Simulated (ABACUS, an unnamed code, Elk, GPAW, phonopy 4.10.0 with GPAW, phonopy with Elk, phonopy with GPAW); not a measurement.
## KZr (Pm-3m): frozen phonons in the unit cell

Wanted: relaxed cell and Γ modes of KZr (Pm-3m), from more than one program.

Main program and level: GPAW 26.7.0; DFT LDA, scalar-relativistic, plane waves, GPAW PAW setups (first level).

The structure was built from a prototype and need not be the compound's stable phase.

### 1. Set-up

It takes space group Pm-3m (No. 221, cubic). The conventional cell has a = 4.490 Å, b = 4.490 Å, c = 4.490 Å, α = 90.00°, β = 90.00°, γ = 90.00°. Nearest to K lie 8 Zr at 3.89 Å. Nearest to Zr lie 8 K at 3.89 Å. Farther neighbours are not listed.

### 2. A probe with smearing

A cheap run with smearing and empty bands tells whether the crystal has a gap, which sets the smearing width and the k meshes later on.

This step: DFT PBEsol, scalar-relativistic, plane waves, PAW; PAW set soft_1 (unnamed code).

input.yaml reads:

```yaml
crystal:
  lattice:
    - [4.49026703, 0.0, 0.0]
    - [0.0, 4.49026703, 0.0]
    - [0.0, 0.0, 4.49026703]
  atoms:
    - { symbol: K, position: [0.0, 0.0, 0.0] }
    - { symbol: Zr, position: [0.5, 0.5, 0.5] }
kpoints:
  mp_grid: { grid: [4, 4, 4] }
hamiltonian:
  xc: pbesol
  pseudopotentials: { kind: paw, paw: { folder: soft_1 }, xc_functional: pbe }
scf:
  occupations: { method: gaussian, width: 0.1 }
output:
  forces: true
  stress: true
  eigenvalues: true
```

Run with:

```console
$ dft run input.yaml --threads 2 --pin off --max-ram 5120MiB --backend cpu --events-out ev --progress --plain --runs-dir out
```

Numbers of over 12 decimals in the logs are rounded to 6 here.

The log of the run:

```text
Engine: dft, x86_64-unknown-linux-gnu
Pseudopotentials: kind: paw
Pseudopotential: K, paw, valence charge 9, recommended cutoff 420 eV (normal), soft_1/K.paw
Pseudopotential: Zr, paw, valence charge 12, recommended cutoff 420 eV (normal), soft_1/Zr.paw
Functional definition: PBEsol
  exchange = pbesol_x
  correlation = pbesol_c
Crystal: 2 atoms, lattice volume = 90.535 Å³
Basis set: ecut = 420 eV, 1791 PW (Γ), exchange–correlation on 64×64×64 points (8 copies of the dense FFT grid, shifted against one another)
Bands: 15, of which v1, the nominal top of the filled ones, is band 11 counted from 1 (10 counted from 0)
Symmetry: 48 space group operations
Space group: Pm-3m (ITA 221), of the structure as read, at distance tolerance 4.5e-5 Å
k-points: 10 of 64
Non-local potential: K, projectors of the file, l = 0: 3, l = 1: 2, l = 2: 2
Non-local potential: Zr, projectors of the file, l = 0: 3, l = 1: 2, l = 2: 2, l = 3: 1
[...]
E_ewald      = -1301.358879
  E_core_change = 0.273606  (= ΣΔE_core)
  E_smearing   = -0.043616  (= −TS)
  E_closure    = -0.000000  (closes the sum)
  Σ components = -5640.805701   (vs F -5640.805701, Δ=0.00e0)
--- Forces (eV/Å), atoms counted from 1 ---
  atom   1  K     -0.00000000     0.00000000    -0.00000000
  atom   2  Zr     0.00000000     0.00000000     0.00000000
  max |Σ_I F_I| component: 2.38e-29 eV/Å
--- Stress (GPa, compression-positive) ---
       -4.387820       0.000000      -0.000000
        0.000000      -4.387820       0.000000
       -0.000000       0.000000      -4.387820
  P = ⅓ Tr σ = -4.3878 GPa (-43.878 kbar)
--- Band table (eV; the first three rows and the last of 10) ---
  k-point 0: bands = [... 7 lower, -9.3405, 1.2681, 3.9760, 3.9760, 5.3826, 5.3826, 5.3826, 9.2509]
  k-point 1: bands = [... 7 lower, -9.3381, 1.8119, 4.1205, 4.1335, 5.1864, 5.1864, 5.4330, 7.1302]
  k-point 2: bands = [... 7 lower, -9.3356, 2.7641, 3.9185, 4.2855, 5.0134, 5.0134, 5.4854, 5.9284]
  k-point 9: bands = [... 7 lower, -9.3969, 4.3123, 4.3123, 4.3123, 5.8766, 5.8766, 5.9517, 5.9517]
[key lines of the parts left out:]
SCF converged after 7 iterations
Free energy (F): -5640.805701 eV
Fermi energy:    4.495577 eV
```

The job ended after 0.56 s (2 threads of AMD EPYC 7B13 (Zen 3), shared host; peak memory 0.35 GiB).

Worked out from the results:

| Item | Value |
| --- | --- |
| pressure | -4.388 GPa |
| volume per atom | 45.27 Å³ |
| gap on the k-mesh | 0 eV |

No gap opens on this mesh, so smearing is kept; the start stands at -4.4 GPa.

### 3. The level's own cell, ABACUS PBEsol

A level has its own equilibrium cell, which is sought here; levels that aren't relaxed below take the first one's cell. Plane waves with PseudoDojo NC potentials: the basis doesn't move with the atoms and converges with the cutoff.

This step: DFT PBEsol, scalar-relativistic, plane waves, PseudoDojo norm-conserving pseudopotentials (ABACUS 3.10.1).

relax.py reads:

```python
import os
import numpy as np
from ase.io import read, write
import re
import subprocess
from ase.calculators.calculator import Calculator, all_changes
from ase.data import atomic_masses, atomic_numbers
from ase.units import Bohr, GPa
from ase.constraints import FixSymmetry
from ase.optimize import BFGS
from ase.filters import FrechetCellFilter

INPUT = """INPUT_PARAMETERS
calculation scf
basis_type pw
dft_functional pbesol
ecutwfc 77.0
pseudo_dir ../pseudo
smearing_method fd
smearing_sigma 0.00735
scf_thr 1e-10
scf_nmax 200
mixing_type broyden
mixing_beta 0.5
symmetry 1
cal_force 1
cal_stress 1
"""
KPT = "K_POINTS\n0\nGamma\n10 10 10 0 0 0\n"


class Abacus(Calculator):
    implemented_properties = ['energy', 'free_energy', 'forces', 'stress']

    def calculate(self, atoms=None, properties=None, system_changes=all_changes):
        super().calculate(atoms, properties, system_changes)
        a, d = self.atoms, self.directory
        elements = list(dict.fromkeys(a.symbols))
        stru = 'ATOMIC_SPECIES\n' + ''.join(f'{e} {atomic_masses[atomic_numbers[e]]:.4f} {e}.upf\n' for e in elements)
        stru += f'\nLATTICE_CONSTANT\n{1 / Bohr:.10f}\n\nLATTICE_VECTORS\n' + ''.join('%.10f %.10f %.10f\n' % tuple(v) for v in a.cell)
        stru += '\nATOMIC_POSITIONS\nDirect\n'
        for e in elements:
            x = a.get_scaled_positions(wrap=False)[a.symbols == e]
            stru += f'\n{e}\n0.0\n{len(x)}\n' + ''.join('%.10f %.10f %.10f 1 1 1\n' % tuple(v) for v in x)
        os.makedirs(d, exist_ok=True)
        for name, text in (('INPUT', INPUT), ('KPT', KPT), ('STRU', stru)):
            open(f'{d}/{name}', 'w').write(text)
        subprocess.run('abacus > abacus.out', shell=True, cwd=d, check=True)
        log = open(f'{d}/OUT.ABACUS/running_scf.log').read()
        if 'convergence has not been achieved' in log:
            raise RuntimeError('SCF not converged')
        rows = lambda head, n, k: np.array([l.split()[-3:] for l in log.split(head)[-1].split('\n') if len(l.split()) == k and re.search(r'\d\.\d', l)][:n], float)
        self.results['energy'] = self.results['free_energy'] = float(re.findall(r'!FINAL_ETOT_IS\s+(\S+)', log)[-1])
        self.results['forces'] = rows('TOTAL-FORCE (eV/Angstrom)', len(a), 4)
        if 'TOTAL-STRESS' in log:
            self.results['stress'] = -rows('TOTAL-STRESS (KBAR)', 3, 3).flat[[0, 4, 8, 5, 2, 1]] * 0.1 * GPa


def calculator(label):
    return Abacus(directory=label)

atoms = read('POSCAR')
atoms.set_constraint(FixSymmetry(atoms, symprec=1e-3))
atoms.calc = calculator('relax')
opt = BFGS(FrechetCellFilter(atoms), trajectory='relax.traj')
if not opt.run(fmax=0.002, steps=80):
    raise RuntimeError('relaxation not converged')
print('cell', atoms.cell.cellpar().round(4), 'volume per atom', round(atoms.get_volume() / len(atoms), 4))
```

POSCAR reads:

```
K  Zr
 1.0000000000000000
     4.4902670300000000    0.0000000000000000    0.0000000000000000
     0.0000000000000000    4.4902670300000000    0.0000000000000000
     0.0000000000000000    0.0000000000000000    4.4902670300000000
 K   Zr 
   1   1
Direct
  0.0000000000000000  0.0000000000000000  0.0000000000000000
  0.5000000000000000  0.5000000000000000  0.5000000000000000
```

Run with:

```console
$ OMP_NUM_THREADS=2 python relax.py
```

The log of the run:

```text
Info: Local MPI proc number: 1,OpenMP thread number: 2,Total thread number: 2,Local thread limit: 64
Info: Local MPI proc number: 1,OpenMP thread number: 2,Total thread number: 2,Local thread limit: 64
```

The run was cut off at its time limit.

The time allotted to this level ran out, so this level gives no phonons.

### 4. Relaxing the cell, GPAW LDA

A level has its own equilibrium cell, which is sought here; levels that aren't relaxed below take the first one's cell. Plane waves don't move with the atoms and converge with the cutoff; the PAW setups add fixed atomic parts.

This step: DFT LDA, scalar-relativistic, plane waves, GPAW PAW setups (GPAW 26.7.0).

relax.py reads:

```python
import os
import numpy as np
from ase.io import read, write
from gpaw import GPAW, PW, FermiDirac
from ase.constraints import FixSymmetry
from ase.optimize import BFGS
from ase.filters import FrechetCellFilter

def calculator(label):
    return GPAW(mode=PW(650), xc='LDA', kpts={'size': (10, 10, 10), 'gamma': True}, occupations=FermiDirac(0.1),
                convergence={'forces': 1e-4, 'density': 1e-7}, maxiter=200, txt=label + '.txt')

atoms = read('POSCAR')
atoms.set_constraint(FixSymmetry(atoms, symprec=1e-3))
atoms.calc = calculator('relax')
opt = BFGS(FrechetCellFilter(atoms), trajectory='relax.traj')
if not opt.run(fmax=0.002, steps=80):
    raise RuntimeError('relaxation not converged')
print('cell', atoms.cell.cellpar().round(4), 'volume per atom', round(atoms.get_volume() / len(atoms), 4))
```

POSCAR is that of step 3.

Run with:

```console
$ mpirun -n 2 gpaw python relax.py
```

The log of the run:

```text
[clock times left out]
Step          Energy          fmax
BFGS:    0       -5.694189        1.440260
BFGS:    1       -5.781129        1.385760
BFGS:    2       -6.374122        0.483625
BFGS:    3       -6.407166        0.305596
BFGS:    4       -6.424795        0.026863
BFGS:    5       -6.424886        0.001264
cell [ 3.8849  3.8849  3.8849 90.     90.     90.    ] volume per atom 29.3163
cell [ 3.8849  3.8849  3.8849 90.     90.     90.    ] volume per atom 29.3163
```

Relaxation path:

```csv
step,energy less that of the first step (eV),volume (Å³)
1,0.0000,90.53
2,-0.0869,87.78
3,-0.6799,65.03
4,-0.7130,55.37
5,-0.7306,58.93
6,-0.7307,58.63
```

```csv
cell as run,before,after,change
a (Å),4.490,3.885,-13.5 %
b (Å),4.490,3.885,-13.5 %
c (Å),4.490,3.885,-13.5 %
volume (Å³/atom),45.27,29.32,-35.2 %
```

Final coordinates:

```xyz
2
Lattice="3.8849 0.0000 0.0000 0.0000 3.8849 0.0000 0.0000 0.0000 3.8849" Properties=species:S:1:pos:R:3 pbc="T T T"
K     0.0000    0.0000    0.0000
Zr    1.9424    1.9424    1.9424
```

Worked out from the results:

| Property | Result |
| --- | --- |
| volume per atom | 29.32 Å³ |

The cutoff is raised for this step, since the stress converges more slowly than the forces and a low one would shrink the cell.

### 5. Displaced cells, GPAW LDA (own cell)

At the zone centre all cells move alike, so single atoms of the unit cell are moved, by 0.01 Å along the few directions that symmetry leaves unlike.

forces.py reads:

```python
import os
import numpy as np
from ase.io import read, write
from gpaw import GPAW, PW, FermiDirac
from glob import glob
from ase.parallel import parprint, world

def calculator(label):
    return GPAW(mode=PW(500), xc='LDA', kpts={'size': (10, 10, 10), 'gamma': True}, occupations=FermiDirac(0.1),
                convergence={'forces': 1e-4, 'density': 1e-7}, maxiter=200, txt=label + '.txt')

forces = []
for name in sorted(glob('POSCAR-*')):
    atoms = read(name, format='vasp')
    atoms.calc = calculator(name.replace('POSCAR', 'disp'))
    forces.append(atoms.get_forces())
    parprint(name, 'energy', round(atoms.get_potential_energy(), 6), 'eV  largest force', round(float(abs(forces[-1]).max()), 5), 'eV/A', flush=True)
if world.rank == 0:
    np.save('forces.npy', np.array(forces))
```

POSCAR reads:

```
K  Zr
 1.0000000000000000
     3.8848966999999996    0.0000000000000000    0.0000000000000000
     0.0000000000000000    3.8848966999999996    0.0000000000000000
     0.0000000000000000    0.0000000000000000    3.8848966999999996
 K   Zr 
   1   1
Direct
  0.0000000000000000  0.0000000000000000  0.0000000000000000
  0.4999999999999999  0.4999999999999999  0.4999999999999999
```

displace.py reads:

```python
import phonopy
from phonopy.interface.calculator import read_crystal_structure, write_supercells_with_displacements

cell, info = read_crystal_structure('POSCAR', interface_mode='vasp')
ph = phonopy.Phonopy(cell, supercell_matrix=[1, 1, 1], primitive_matrix='P')
ph.generate_displacements(distance=0.01)
write_supercells_with_displacements('vasp', ph.supercell, ph.supercells_with_displacements)
ph.save('phonopy_disp.yaml')
print(len(ph.supercells_with_displacements), 'displaced supercells of', len(ph.supercell), 'atoms')
```

Run with:

```console
$ python displace.py
$ mpirun -n 2 gpaw python forces.py
```

The log of the run:

```text
POSCAR-001 energy -6.360302 eV  largest force 0.02289 eV/A
POSCAR-002 energy -6.360302 eV  largest force 0.02289 eV/A
```

Numbers from this step:

```yaml
net_force_left_over_by_displaced_cell: 0, 0 eV/Å
```

The largest force component is 0.023 eV/Å.

### 6. From forces to phonons, GPAW LDA (own cell)

Forces over shifts give the constants, symmetry fills in the rest, and the drift of the forces is removed so that the acoustic modes vanish at Γ.

phonons.py reads:

```python
import numpy as np
import phonopy

ph = phonopy.load('phonopy_disp.yaml', produce_fc=False, is_nac=False)
f = np.load('forces.npy')
ph.forces = f - f.mean(axis=1, keepdims=True)
ph.produce_force_constants()
ph.symmetrize_force_constants()
ph.run_qpoints([[0, 0, 0]])
print('THz', np.round(ph.qpoints.frequencies[0], 3))
ph.set_irreps([0, 0, 0], degeneracy_tolerance=0.05)
ph.show_irreps()
```

Run with:

```console
$ python phonons.py
```

The log of the run:

```text
THz [-0.     0.     0.     4.521  4.521  4.521]

-------------------------------
  Irreducible representations
-------------------------------
q-point: [0. 0. 0.]
Point group: m-3m
Point group at q-point: m-3m

Original rotation matrices:

     1         2         3         4         5         6
 --------  --------  --------  --------  --------  --------
  1  0  0  -1  0  0   0 -1  0   0  1  0  -1  0  0   1  0  0
  0  1  0   0 -1  0   1  0  0  -1  0  0   0 -1  0   0  1  0
  0  0  1   0  0 -1   0  0  1   0  0 -1   0  0  1   0  0 -1

     7         8         9        10        11        12
 --------  --------  --------  --------  --------  --------
  0  1  0   0 -1  0   1  0  0  -1  0  0   0 -1  0   0  1  0
 -1  0  0   1  0  0   0 -1  0   0  1  0  -1  0  0   1  0  0
  0  0  1   0  0 -1   0  0 -1   0  0  1   0  0 -1   0  0  1

    13        14        15        16        17        18
 --------  --------  --------  --------  --------  --------
 -1  0  0   1  0  0   0  1  0   0 -1  0   0  0  1   0  0 -1
  0  1  0   0 -1  0   1  0  0  -1  0  0   1  0  0  -1  0  0
  0  0 -1   0  0  1   0  0 -1   0  0  1   0  1  0   0 -1  0

    19        20        21        22        23        24
 --------  --------  --------  --------  --------  --------
  0  0  1   0  0 -1   0  0  1   0  0 -1   0  0  1   0  0 -1
  0 -1  0   0  1  0  -1  0  0   1  0  0   0  1  0   0 -1  0
  1  0  0  -1  0  0   0 -1  0   0  1  0  -1  0  0   1  0  0

    25        26        27        28        29        30
 --------  --------  --------  --------  --------  --------
  0  0 -1   0  0  1   0  0 -1   0  0  1   0  0 -1   0  0  1
  1  0  0  -1  0  0   0 -1  0   0  1  0  -1  0  0   1  0  0
  0 -1  0   0  1  0  -1  0  0   1  0  0   0  1  0   0 -1  0

    31        32        33        34        35        36
 --------  --------  --------  --------  --------  --------
  0  0 -1   0  0  1   0  1  0   0 -1  0   1  0  0  -1  0  0
[...]
37        38        39        40        41        42
 --------  --------  --------  --------  --------  --------
[...]
43        44        45        46        47        48
 --------  --------  --------  --------  --------  --------
[...]
Transformation matrix:

 1.000  0.000  0.000
 0.000  1.000  0.000
 0.000  0.000  1.000

Rotation matrices after transformation matrix:

     E         i        C4        S4       C4^2       sgh
 --------  --------  --------  --------  --------  --------
[...]
C4        S4       C4^2       sgh       C2        sgd
 --------  --------  --------  --------  --------  --------
[...]
C4^2       sgh       C2        sgd       C3        S6
 --------  --------  --------  --------  --------  --------
[...]
C2        sgd       C3        S6        C4        S4
 --------  --------  --------  --------  --------  --------
[...]
C3        S6        C2        sgd       C3        S6
 --------  --------  --------  --------  --------  --------
[...]
C4        S4        C3        S6        C4        S4
 --------  --------  --------  --------  --------  --------
[...]
0  1  0   0 -1  0   0  0  1   0  0 -1   0  0  1   0  0 -1
  1  0  0  -1  0  0   1  0  0  -1  0  0   0 -1  0   0  1  0

    C3        S6        C2        sgd       C3        S6
 --------  --------  --------  --------  --------  --------
  0 -1  0   0  1  0  -1  0  0   1  0  0   0 -1  0   0  1  0
  0  0  1   0  0 -1   0  0  1   0  0 -1   0  0 -1   0  0  1
 -1  0  0   1  0  0   0  1  0   0 -1  0   1  0  0  -1  0  0

    C2        sgd       C3        S6        C4        S4
 --------  --------  --------  --------  --------  --------
 -1  0  0   1  0  0   0  1  0   0 -1  0   1  0  0  -1  0  0
  0  0 -1   0  0  1   0  0 -1   0  0  1   0  0 -1   0  0  1
  0 -1  0   0  1  0  -1  0  0   1  0  0   0  1  0   0 -1  0

Character table:

  1 (  -0.000): T1u
    ( 3,   0.0) ( 3, 180.0) ( 1,   0.0) ( 1, 180.0) ( 1, 180.0) ( 1,   0.0)
    ( 1,   0.0) ( 1, 180.0) ( 1, 180.0) ( 1,   0.0) ( 1, 180.0) ( 1,   0.0)
    ( 1, 180.0) ( 1,   0.0) ( 1, 180.0) ( 1,   0.0) ( 0,   0.0) ( 0,   0.0)
    ( 1, 180.0) ( 1,   0.0) ( 0,   0.0) ( 0,   0.0) ( 1,   0.0) ( 1, 180.0)
    ( 0,   0.0) ( 0,   0.0) ( 1, 180.0) ( 1,   0.0) ( 0,   0.0) ( 0,   0.0)
    ( 1,   0.0) ( 1, 180.0) ( 0,   0.0) ( 0,   0.0) ( 1,   0.0) ( 1, 180.0)
    ( 0,   0.0) ( 0,   0.0) ( 1, 180.0) ( 1,   0.0) ( 0,   0.0) ( 0,   0.0)
    ( 1, 180.0) ( 1,   0.0) ( 0,   0.0) ( 0,   0.0) ( 1,   0.0) ( 1, 180.0)

  4 (   4.521): T1u
    ( 3,   0.0) ( 3, 180.0) ( 1,   0.0) ( 1, 180.0) ( 1, 180.0) ( 1,   0.0)
    ( 1,   0.0) ( 1, 180.0) ( 1, 180.0) ( 1,   0.0) ( 1, 180.0) ( 1,   0.0)
    ( 1, 180.0) ( 1,   0.0) ( 1, 180.0) ( 1,   0.0) ( 0,   0.0) ( 0,   0.0)
    ( 1, 180.0) ( 1,   0.0) ( 0,   0.0) ( 0,   0.0) ( 1,   0.0) ( 1, 180.0)
    ( 0,   0.0) ( 0,   0.0) ( 1, 180.0) ( 1,   0.0) ( 0,   0.0) ( 0,   0.0)
    ( 1,   0.0) ( 1, 180.0) ( 0,   0.0) ( 0,   0.0) ( 1,   0.0) ( 1, 180.0)
    ( 0,   0.0) ( 0,   0.0) ( 1, 180.0) ( 1,   0.0) ( 0,   0.0) ( 0,   0.0)
    ( 1, 180.0) ( 1,   0.0) ( 0,   0.0) ( 0,   0.0) ( 1,   0.0) ( 1, 180.0)
```

Worked out from the results:

| Item | Value |
| --- | --- |
| highest optical zone-centre mode (no LO-TO term) | 150.8 cm⁻¹ |
| lowest optical zone-centre mode | 150.8 cm⁻¹ |

No LO-TO term; unit eigenvectors of the mass-weighted matrix. The modes at Γ (shares of kinetic energy by element, %):

```csv
mode,frequency (cm⁻¹),symmetry,K %,Zr %
1,0.0,T1u,30,70
2,0.0,T1u,30,70
3,0.0,T1u,30,70
4,150.8,T1u,70,30
5,150.8,T1u,70,30
6,150.8,T1u,70,30
```

Displacements in mode 5 (150.8 cm⁻¹), the largest set to 1:
```
K1   0.00  0.00  1.00
Zr2  0.00  0.00 -0.43
```

The lowest optical mode at Γ lies at 151 cm⁻¹.

### 7. Displaced cells, Elk PBEsol

An all-electron basis needs no pseudopotential; its forces carry a basis error. Each shift is made both ways, which removes forces left at rest.

This step: DFT PBEsol, all-electron LAPW, scalar-relativistic valence (Elk 11.2.3 (patched)).

forces.py reads:

```python
import os
import numpy as np
from ase.io import read, write
from ase.calculators.elk import ELK, ElkProfile
from glob import glob

def calculator(label):
    return ELK(profile=ElkProfile(command='elk', sppath=os.path.abspath('species') + '/'), directory=label, tasks=[0], xctype=22, ngridk=np.array((12, 12, 12)),
               rgkmax=7.5, gmaxvr=14.0, lmaxo=8, lmaxapw=10, stype=3, swidth=0.00367, epspot=1e-8, epsengy=1e-6, maxscl=200, mixtype=3, nempty=6)

forces = []
for name in sorted(glob('POSCAR-*')):
    atoms = read(name, format='vasp')
    atoms.calc = calculator(name.replace('POSCAR', 'disp'))
    forces.append(atoms.get_forces())
    print(name, 'energy', round(atoms.get_potential_energy(), 6), 'eV  largest force', round(float(abs(forces[-1]).max()), 5), 'eV/A', flush=True)
np.save('forces.npy', np.array(forces))
```

POSCAR is that of step 5.

displace.py, as its differences from that of step 5:

```diff
@@ -5,3 +5,3 @@
 ph = phonopy.Phonopy(cell, supercell_matrix=[1, 1, 1], primitive_matrix='P')
-ph.generate_displacements(distance=0.01)
+ph.generate_displacements(distance=0.03, is_plusminus=True)
 write_supercells_with_displacements('vasp', ph.supercell, ph.supercells_with_displacements)
```

Run with:

```console
$ python displace.py
$ OMP_NUM_THREADS=2 python forces.py
```

The log of the run:

```text
POSCAR-001 energy -114244.071269 eV  largest force 0.07458 eV/A
POSCAR-002 energy -114244.071271 eV  largest force 0.07395 eV/A
POSCAR-003 energy -114244.071271 eV  largest force 0.07395 eV/A
POSCAR-004 energy -114244.071269 eV  largest force 0.07458 eV/A
```

Numbers from this step:

```
net force left over, by displaced cell : 0, 0, 0, 0 eV/Å
```

The largest force component is 0.075 eV/Å.

[end of part 1 of 2]

[Host names and launcher messages were left out of these logs when they were recorded.]

[Logs are printed without paths, hosts, clocks, repeated set-up lines and the standing remarks that a program may print on its own settings, such as how far it seeks lower states.]

[Hosts, paths, dates, database ids (printed as entryN), source tags and the programs' standing remarks are cut or masked in the printed files.]
